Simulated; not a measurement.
# Simulated STM of Ti2C(OH)2 MXene, 2 layers, AB

What would an STM show on Ti2C(OH)2 MXene, 2 layers, AB at several biases?

Main program and level: unnamed code; plane-wave DFT, PBE-D4, built-in PAW, in the first sound run; inputs show where later runs differ.

## Step 1: The starting structure

The cell holds 14 atoms: 4 H, 4 O, 4 Ti and 2 C. Cell: a = 3.100 Å, b = 3.100 Å, c = 62.006 Å, α = 90.0°, β = 90.0°, γ = 120.0°. Vacuum lies along c.

## Step 2: Relaxing the slab

The starting cell is a guess, so the in-plane lattice and the atoms are relaxed first, with the slab cut off from its images along the normal.

File input.yaml:

```yaml
crystal:
  lattice:
    - [3.10024, 0.0, 0.0]
    - [-1.55012, 2.6848865978, 0.0]
    - [0.0, 0.0, 62.0061204506]
  atoms:
    - { symbol: H, position: [0.3333333333, 0.6666666667, 0.3749629848] }
    - { symbol: O, position: [0.3333333333, 0.6666666667, 0.3907678762] }
    - { symbol: Ti, position: [0.6666666667, 0.3333333333, 0.4084799665], spin: 1.0 }
    - { symbol: C, position: [0.0, 0.0, 0.4282082143] }
    - { symbol: Ti, position: [0.3333333333, 0.6666666667, 0.447936462], spin: 1.0 }
    - { symbol: O, position: [0.6666666667, 0.3333333333, 0.4656485524] }
    - { symbol: H, position: [0.6666666667, 0.3333333333, 0.4814534437] }
    - { symbol: H, position: [0.6666666667, 0.3333333333, 0.5185465563] }
    - { symbol: O, position: [0.6666666667, 0.3333333333, 0.5343514476] }
    - { symbol: Ti, position: [0.0, 0.0, 0.552063538], spin: -1.0 }
    - { symbol: C, position: [0.3333333333, 0.6666666667, 0.5717917857] }
    - { symbol: Ti, position: [0.6666666667, 0.3333333333, 0.5915200335], spin: -1.0 }
    - { symbol: O, position: [0.0, 0.0, 0.6092321238] }
    - { symbol: H, position: [0.0, 0.0, 0.6250370152] }
  periodic: [true, true, false]
magnetization:
  spin_polarized: true
kpoints:
  mp_grid: { grid: [10, 10, 1] }
hamiltonian:
  xc: pbe
  dispersion: d4
scf:
  occupations: { method: fermi_dirac, width: 0.05 }
  convergence: { dr2_threshold: 1.0e-09 }
relax:
  f_tol: 0.015
  max_steps: 90
  cell: {}
output:
  write_potential: true
  write_density: true
  volumetric_format: npy
```

Launch:

```bash
$ dft run input.yaml --threads 4 --pin off --max-ram 12288MiB --backend cpu --events-out ev --progress --plain --runs-dir out
```

Numbers of over 12 decimals in the logs are rounded to 6 here.

Log:

```text
Warning: relax.cell: scf.convergence.dr2_threshold = 1e-9 eV is looser than the 2.1519849172e-10 eV advised for a relaxation that steers and ends on the stress (1e-10 eV for each atom of the cell: 14, times the square of relax.cell.stress_2d_tol = 0.05 N/m over 25.5 Å (the atoms' height at the walk's start and 5 Å past either face), 1.960e-2 GPa, over a crystal's default 0.05). What an SCF threshold leaves in a stress goes as its square root, and in the free energy as the threshold itself, and one threshold admits the most on a small cell: [figures from the program's tests cut] Set scf.convergence.dr2_threshold to 2.1519849172e-10 eV or tighter. [rest of the remark cut]
Engine: dft, aarch64-unknown-linux-gnu
Pseudopotentials: kind: paw
Pseudopotential: H, paw, valence charge 1, recommended cutoff 420 eV (normal), H.paw
Pseudopotential: O, paw, valence charge 6, recommended cutoff 420 eV (normal), O.paw
Pseudopotential: Ti, paw, valence charge 12, recommended cutoff 420 eV (normal), Ti.paw
Pseudopotential: C, paw, valence charge 4, recommended cutoff 420 eV (normal), C.paw
Functional definition: PBE
  parameter kappa = 0.804
  parameter beta = 0.066725
  exchange = pbe_x(kappa = kappa, mu = beta*pi^2/3)
  correlation = pbe_c(beta = beta)
Crystal: 14 atoms, lattice volume = 516.126 Å³
Basis set: ecut = 420 eV, 10023 PW (Γ), exchange–correlation on 48×48×864 points (8 copies of the dense FFT grid, shifted against one another)
Bands: 58, of which v1, the nominal top of the filled ones, is band 42 counted from 1 (41 counted from 0)
Symmetry: 6 space group operations
Space group: P3m1 (ITA 156), of the structure as read, at distance tolerance 8.0e-5 Å
Magnetic group: BNS 164.87 (UNI 1317), of the structure as read, at distance tolerance 8.0e-5 Å
k-points: 14 of 100 (time reversal used)
Non-local potential: H, projectors of the file, l = 0: 2, l = 1: 1
Non-local potential: O, projectors of the file, l = 0: 2, l = 1: 2, l = 2: 1
Non-local potential: Ti, projectors of the file, l = 0: 3, l = 1: 2, l = 2: 3, l = 3: 1
Non-local potential: C, projectors of the file, l = 0: 2, l = 1: 2, l = 2: 1
PAW form: soft (Blöchl's): semilocal exchange-correlation on the pseudo side does not see the compensation charge
PAW one-centre angular grid: H, 110 points (default); XC on 64 Gauss nodes
PAW one-centre angular grid: O, 110 points (default); XC on 64 Gauss nodes
PAW one-centre angular grid: Ti, 590 points (default); XC on 64 Gauss nodes
PAW one-centre angular grid: C, 110 points (default); XC on 64 Gauss nodes
Initial density: superposition of atomic densities (neutral atoms: chi_scale 0, normalization atom)
Starting moments: Σ|m| = 4 μB on 4 of 14 sites
Starting magnetic order: antiferromagnet; an inversion exchanges its spin sublattices: spin-degenerate at every k-point
Initial wavefunctions: pseudopotential atomic-orbital guess
Functional: x = pbe(κ = 0.804, μ = 0.219515), c = pbe(β = 0.066725)
SCF iter   1: F=—  HF=-12861.731940 eV  |F-HF|=—  |Δ(HF+E_count)|=         —  Δρ=4.47e-2 (↑4.47e-2 ↓4.47e-2)  dr2=6.50e1  dr2_m=7.69e-1  M=-0.000 μB ∫|m|=1.830 μB  β_m=0.30  ethr=3.10e-3  ⟨swp⟩=10.2  Hψ=9613  notcnv=0  defer=36
Mixer restart at iter 1: flushing history
preconditioner: auto → LDOS  [metal: Δε(μ)=0.049 eV  Ē_g=9.939 eV  σ=0.050 eV  W_gap=0.24  n_scr=38 (ndim 8)  ℏωp=10.8 eV  f_vac=0.711  D(μ)=2.99/eV (n_scr^D=20)]
spin=Collinear: LDOS preconditioning applied to the charge; magnetization (m = ρ↑ − ρ↓) channel mixes plain (no charge-response kernel on spin).
SCF iter   2: F=—  HF=-12847.121706 eV  |F-HF|=—  |Δ(HF+E_count)|=    1.46e1  Δρ=2.12e-2 (↑2.12e-2 ↓2.12e-2)  dr2=1.29e1  dr2_m=3.90e-1  M=-0.000 μB ∫|m|=1.736 μB  β_m=0.40  ethr=3.10e-3  ⟨swp⟩=5.5  Hψ=4454  notcnv=0  defer=156
SCF iter   3: F=—  HF=-12845.204907 eV  |F-HF|=—  |Δ(HF+E_count)|=    1.92e0  Δρ=1.06e-2 (↑1.06e-2 ↓1.06e-2)  dr2=1.17e1  dr2_m=1.77e-1  M=0.000 μB ∫|m|=1.272 μB  β_m=0.48  ethr=3.10e-3  ⟨swp⟩=11.9  Hψ=6790  notcnv=0  defer=158
SCF iter   4: F=—  HF=-12844.752470 eV  |F-HF|=—  |Δ(HF+E_count)|=   4.52e-1  Δρ=6.86e-3 (↑6.86e-3 ↓6.86e-3)  dr2=4.81e0  dr2_m=9.24e-2  M=-0.001 μB ∫|m|=1.207 μB  β_m=0.68  ethr=3.10e-3  ⟨swp⟩=5.3  Hψ=2852  notcnv=0  defer=152
SCF iter   5: F=—  HF=-12845.555370 eV  |F-HF|=—  |Δ(HF+E_count)|=   8.03e-1  Δρ=5.66e-3 (↑5.63e-3 ↓5.66e-3)  dr2=1.49e2  dr2_m=4.16e-2  M=-0.004 μB ∫|m|=0.799 μB  β_m=0.36  ethr=3.10e-3  ⟨swp⟩=8.1  Hψ=4946  notcnv=0  defer=145  recentre
SCF iter   6: F=—  HF=-12844.599537 eV  |F-HF|=—  |Δ(HF+E_count)|=   9.56e-1  Δρ=2.53e-3 (↑2.53e-3 ↓2.53e-3)  dr2=2.95e-1  dr2_m=1.92e-2  M=-0.000 μB ∫|m|=0.995 μB  β_m=0.52  ethr=3.10e-3  ⟨swp⟩=6.1  Hψ=3110  notcnv=0  defer=125
SCF iter   7: F=—  HF=-12844.649141 eV  |F-HF|=—  |Δ(HF+E_count)|=         —  Δρ=3.04e-3 (↑3.03e-3 ↓3.04e-3)  dr2=6.12e-2  dr2_m=4.22e-2  M=-0.001 μB ∫|m|=0.406 μB  β_m=0.52  ethr=3.52e-4  ⟨swp⟩=5.3  Hψ=3149  notcnv=0  defer=164
SCF iter   8: F=—  HF=-12844.657270 eV  |F-HF|=—  |Δ(HF+E_count)|=   8.13e-3  Δρ=1.67e-3 (↑1.67e-3 ↓1.67e-3)  dr2=1.84e-1  dr2_m=9.06e-3  M=-0.001 μB ∫|m|=0.225 μB  β_m=0.70  ethr=7.28e-5  ⟨swp⟩=6.2  Hψ=3592  notcnv=0  defer=141
SCF iter   9: F=—  HF=-12844.642762 eV  |F-HF|=—  |Δ(HF+E_count)|=   1.45e-2  Δρ=2.90e-4 (↑2.76e-4 ↓2.90e-4)  dr2=2.84e-3  dr2_m=1.33e-4  M=-0.000 μB ∫|m|=0.050 μB  β_m=0.69  ethr=7.28e-5  ⟨swp⟩=5.8  Hψ=3516  notcnv=0  defer=123
SCF iter  10: F=—  HF=-12844.646438 eV  |F-HF|=—  |Δ(HF+E_count)|=   3.68e-3  Δρ=1.48e-4 (↑1.48e-4 ↓1.38e-4)  dr2=4.04e-3  dr2_m=6.23e-5  M=-0.000 μB ∫|m|=0.034 μB  β_m=0.69  ethr=3.39e-6  ⟨swp⟩=4.7  Hψ=3443  notcnv=0  defer=115
SCF iter  11: F=—  HF=-12844.647140 eV  |F-HF|=—  |Δ(HF+E_count)|=   7.02e-4  Δρ=5.33e-5 (↑4.92e-5 ↓5.33e-5)  dr2=2.21e-3  dr2_m=7.46e-6  M=-0.000 μB ∫|m|=0.015 μB  β_m=0.65  ethr=3.39e-6  ⟨swp⟩=3.0  Hψ=2139  notcnv=0  defer=116
SCF iter  12: F=—  HF=-12844.647220 eV  |F-HF|=—  |Δ(HF+E_count)|=   8.00e-5  Δρ=2.18e-5 (↑2.18e-5 ↓2.00e-5)  dr2=1.84e-3  dr2_m=2.07e-7  M=-0.000 μB ∫|m|=0.007 μB  β_m=0.47  ethr=2.63e-6  ⟨swp⟩=2.3  Hψ=2076  notcnv=0  defer=111
SCF iter  13: F=—  HF=-12844.647249 eV  |F-HF|=—  |Δ(HF+E_count)|=   2.85e-5  Δρ=1.91e-5 (↑1.60e-5 ↓1.91e-5)  dr2=1.68e-3  dr2_m=1.45e-7  M=-0.000 μB ∫|m|=0.005 μB  β_m=0.29  ethr=2.18e-6  ⟨swp⟩=2.1  Hψ=1833  notcnv=0  defer=109
SCF iter  14: F=—  HF=-12844.646600 eV  |F-HF|=—  |Δ(HF+E_count)|=   6.49e-4  Δρ=4.23e-5 (↑4.23e-5 ↓4.11e-5)  dr2=7.57e-4  dr2_m=2.75e-6  M=-0.000 μB ∫|m|=0.007 μB  β_m=0.64  ethr=2.00e-6  ⟨swp⟩=2.3  Hψ=1964  notcnv=0  defer=109
[...]
eigensolver tolerance schedule: the retry pair's looser diagonalisation over-reported the residual by 11354.63 of it (diagonalisation noise at 4.09 of the residual, at the tolerance the schedule requests for it); recorded, not acted on — ethr = c·dr2/N_el stays at c = 1.0e-1
preconditioner: auto → LDOS  [metal: Δε(μ)=0.070 eV  Ē_g=10.286 eV  σ=0.050 eV  W_gap=0.33  n_scr=34 (ndim 8)  ℏωp=12.0 eV  f_vac=0.712  D(μ)=3.42/eV (n_scr^D=20)]
spin=Collinear: LDOS preconditioning applied to the charge; magnetization (m = ρ↑ − ρ↓) channel mixes plain (no charge-response kernel on spin).
SCF iter   2: F=—  HF=-12845.470789 eV  |F-HF|=—  |Δ(HF+E_count)|=   2.22e-4  Δρ=9.35e-7 (↑9.35e-7 ↓9.35e-7)  dr2=7.91e-9  dr2_m=1.89e-13  M=0.000 μB ∫|m|=0.000 μB  β_m=0.51  ethr=1.93e-11  ⟨swp⟩=5.9  Hψ=5532  notcnv=0
SCF iter   3: F=—  HF=-12845.470789 eV  |F-HF|=—  |Δ(HF+E_count)|=   1.59e-9  Δρ=4.53e-7 (↑4.52e-7 ↓4.53e-7)  dr2=9.52e-10  dr2_m=9.55e-14  M=0.000 μB ∫|m|=0.000 μB  β_m=0.56  ethr=9.41e-12  ⟨swp⟩=2.1  Hψ=2235  notcnv=0
SCF iter   4: F=-12845.470789 eV  HF=-12845.470789 eV  |F-HF|=6.91e-11  |Δ(HF+E_count)|=   1.71e-9  Δρ=1.96e-7 (↑1.96e-7 ↓1.95e-7)  dr2=2.09e-10  dr2_m=2.20e-14  M=0.000 μB ∫|m|=0.000 μB  ethr=1.13e-12  ⟨swp⟩=15.6  Hψ=12346  notcnv=0
the starting moments were not kept: the SCF closed with an absolute magnetisation of 3.2e-7 μB, where they sum to 4 μB in size (4 sites). That is at most 0.1 of that sum. Measured as dr2_m measures the in/out step, that magnetisation stands 8.4e-15 eV from none, at or under the dr2_threshold of 1.0e-9 eV: it is no larger than a step whose dr2_m would equal this threshold.
SCF 12 converged in 4 iterations: F = -12845.470789 eV  dr2 = 2.09e-10
relax step  12: F+E_penalty+E_count = -12845.47078908 eV  Δ(F+E_penalty+E_count) = +5.332e-4 eV  max|allowed force component| = 3.785e-3 eV/Å  Δτ_max = 0.0000 Å  P = -0.023 N/m  Ω = 499.224 Å³  fix = [c, alpha, beta]  reactions: c -0.000 N/m  stress off target by 2.35e-2 N/m on what of the cell is left free  SCF on the basis re-selected at this cell (its energy is not comparable with the rows above)  (4 SCF iters)
basis re-selected at this cell: Δ(F+E_penalty+E_count) = +5.332e-4 eV, ΔP = -0.007 N/m vs the last step (what re-selecting the basis moved, of the pressure what is left beyond the Pulay correction that the steps carried, after the strain that the cell walked since its last selection, with what the two solves' SCF thresholds leave and, on support functions, any second-order correction that the steps lacked; it is no m [...]
WARN: The output density's exchange-correlation potential varies sharply where the density is thin. Do not read a vacuum level from v_tot or v_xc, or from such a field of the output density. On a cell that repeats whose density bears no net charge and no dipole along the vacuum's axis use v_es (v_loc + v_h of the components); under efield.dipole_correction with no amplitude use v_es + v_field, which holds any externa [...]
SCF converged after 4 iterations
Magnetization: 0.0000 μB (42.0000 up, 42.0000 down)
Absolute magnetization: 0.0000 μB (∫|ρ↑−ρ↓|, with the PAW one-centre terms)
Spin contamination: 0.0000 ħ² per cell (⟨S²⟩ above its minimum at these occupations)
Per-site moments (μB) at R_I (Å): [(-1.7984280341654638e-10, 0.400608), (5.9278371196773715e-9, 0.400608), (-3.367662140677148e-8, 0.865174), (2.614371481976855e-8, 0.865174), (-2.2747635871518124e-8, 0.867104), (4.467018789711452e-10, 0.402777), (2.6546949977912826e-10, 0.402777), (-9.676560096768387e-11, 0.402777), (-4.4111264651428924e-10, 0.402777), (3.371511093445126e-8, 0.867105), (-4.317204283451253e-8, 0.865174), (4.444615242688306e-8, 0.865174), (-6.161245427969697e-9, 0.400609), (4.776785038902019e-10, 0.400609)]
Free energy (F): -12845.470789 eV
Harris-Foulkes:  -12845.470789 eV  (|F-HF|=6.91e-11)
Internal energy: -12845.441057 eV  (E = F + TS)
E sigma→0 (E₀):  -12845.455923 eV
Entropy (-TS):   -0.029733 eV (-2.124 meV/atom)
Fermi energy:    -1.905585 eV
--- Per-component energies (eV) ---
  E_band       = -1852.623966
  E_kinetic    = 2035.981574
  E_local      = -779064.785042  (includes V_loc(G=0)·N_el)
  E_nonlocal   = 278.244262
  E_hartree    = 388387.244284
  E_xc         = -822.454216
  E_vxc        = -1037.274917  (∫ρ·V_xc dr)
  E_paw        = -5021.865886  (= ΣΔE_a)
  E_vpaw       = -839.281176  (= ΣTr[D̂ρ^β])
  E_aug_tail   = 0.005566  (compensation charges beyond the density's cutoff)
  E_ewald      = 381364.112730
  E_disp       = -1.924328  (pairwise vdW)
  E_smearing   = -0.029733  (= −TS)
  E_closure    = -0.000000  (closes the sum)
  Σ components = -12845.470789   (vs F -12845.470789, Δ=0.00e0)
--- Forces (eV/Å), atoms counted from 1 ---
  atom   1  H      0.00000000     0.00000000    -0.00233835
  atom   2  O      0.00000000     0.00000000     0.00326830
  atom   3  Ti     0.00000000    -0.00000000     0.00015711
  atom   4  C      0.00000000     0.00000000     0.00001234
  atom   5  Ti    -0.00000000     0.00000000     0.00010521
  atom   6  O      0.00000000    -0.00000000    -0.00377861
  atom   7  H      0.00000000    -0.00000000     0.00276359
  atom   8  H      0.00000000     0.00000000    -0.00277450
  atom   9  O      0.00000000     0.00000000     0.00378493
  atom  10  Ti     0.00000000    -0.00000000    -0.00007796
  atom  11  C      0.00000000    -0.00000000    -0.00001260
  atom  12  Ti     0.00000000     0.00000000    -0.00017235
  atom  13  O      0.00000000    -0.00000000    -0.00326498
  atom  14  H      0.00000000    -0.00000000     0.00232773
  max |Σ_I F_I| component: 1.20e-7 eV/Å
--- 2D stress c σ (N/m, compression-positive) ---
       -0.023469      -0.000000      -0.000000
       -0.000000      -0.023469      -0.000000
       -0.000000      -0.000000      -0.000000
  P = ½ c Tr σ = -0.0235 N/m
--- Band table (eV; the first three rows and the last of 28) ---
  k-point 0 ↑: bands = [... 38 lower, -4.0352, -4.0352, -2.3336, -2.0142, -1.9277, -1.7787, -1.7787, -1.7787, ... 12 higher]
  k-point 1 ↑: bands = [... 38 lower, -4.1844, -4.1840, -2.2177, -2.0101, -1.9818, -1.8484, -1.7974, -1.5758, ... 12 higher]
  k-point 2 ↑: bands = [... 38 lower, -4.4322, -4.4319, -2.5595, -2.5290, -1.7747, -1.4414, -1.4149, -1.1114, ... 12 higher]
  k-point 13 ↓: bands = [... 38 lower, -5.1688, -5.1682, -1.2675, -1.2616, -1.1963, -1.1680, -0.3271, -0.3029, ... 12 higher]
  the weakly bound empty levels are not read free of the cell's end (no_gap_told)
--- Relaxed structure (10 steps of the walk, 10 accepted, 2 SCFs on fresh bases) ---
  F+E_penalty+E_count = -12845.47078908 eV   max|allowed force component| = 3.785e-3 eV/Å   (the final SCF, on the basis selected at the relaxed cell)
  cell:  # Å, volume = 499.2243 Å³
    - [3.049055, 0, 0]
    - [-1.524528, 2.640559, 0]
    - [0, 0, 62.0061204506]
  atoms:
    - { symbol: H, position: [0.333333, 0.666667, 0.369280] }
    - { symbol: O, position: [0.333333, 0.666667, 0.384942] }
    - { symbol: Ti, position: [0.666667, 0.333333, 0.405431] }
    - { symbol: C, position: [4.982698643426769e-18, 7.401486830887604e-17, 0.423820] }
    - { symbol: Ti, position: [0.333333, 0.666667, 0.442347] }
    - { symbol: O, position: [0.666667, 0.333333, 0.462527] }
    - { symbol: H, position: [0.666667, 0.333333, 0.478274] }
    - { symbol: H, position: [0.666667, 0.333333, 0.521726] }
    - { symbol: O, position: [0.666667, 0.333333, 0.537473] }
    - { symbol: Ti, position: [2.7138280110694667e-17, 7.401486830888153e-17, 0.557653] }
    - { symbol: C, position: [0.333333, 0.666667, 0.576180] }
    - { symbol: Ti, position: [0.666667, 0.333333, 0.594569] }
    - { symbol: O, position: [2.76628938627086e-17, 7.401486830888153e-17, 0.615058] }
    - { symbol: H, position: [2.734676720762195e-17, 7.401486830888153e-17, 0.630720] }
```

The job ended after 7.4 min (4 threads of Arm Neoverse V1, shared host; peak memory 1.5 GiB; 29 min of CPU time).

The steps of the relaxation:

```csv
step,energy less that of the first step (eV),largest force component (eV/Å),volume (Å³)
1,0.0000,3.1372,516.13
2,-0.8040,0.7072,499.19
3,-0.8323,0.1544,495.97
4,-0.8369,0.0354,499.26
5,-0.8371,0.0140,500.01
6,-0.8372,0.0177,499.96
7,-0.8378,0.0215,500.07
8,-0.8382,0.0076,499.88
9,-0.8383,0.0010,499.76
10*,-0.8247,0.0030,499.76
11,-0.8253,0.0037,499.22
12*,-0.8247,0.0038,499.22
```

Relaxation steps marked * repeat the geometry before them on a plane-wave basis chosen anew for their cell, so energy and pressure can jump there.

Forces are held to the 6 operations that the run works with; a distortion that breaks them can't arise in this run.

```csv
cell as run,before,after,change
a (Å),3.100,3.049,-1.7 %
b (Å),3.100,3.049,-1.7 %
```

The atoms that moved most (Å, along periodic axes as changes of fractional coordinates times the final cell, across vacuum about the mean position):

```csv
atom,dx,dy,dz,length
O13,0.000,0.000,0.361,0.361
O2,0.000,0.000,-0.361,0.361
H14,0.000,0.000,0.352,0.352
H1,0.000,0.000,-0.352,0.352
Ti5,0.000,0.000,-0.347,0.347
Ti10,0.000,0.000,0.347,0.347
C4,0.000,0.000,-0.272,0.272
C11,0.000,0.000,0.272,0.272
```

This step gave:

| Quantity | Value |
| --- | --- |
| energy at zero smearing | -12845.4559 eV |

The lattice constant a goes from 3.100 to 3.049 Å.

(Continued in part 2 of 3.)

[Logs are printed without paths, hosts, clocks, repeated set-up lines and the standing remarks that a program may print on its own settings, such as how far it seeks lower states.]

[Hosts, paths, dates, database ids (printed as entryN), source tags and the programs' standing remarks are cut or masked in the printed files.]
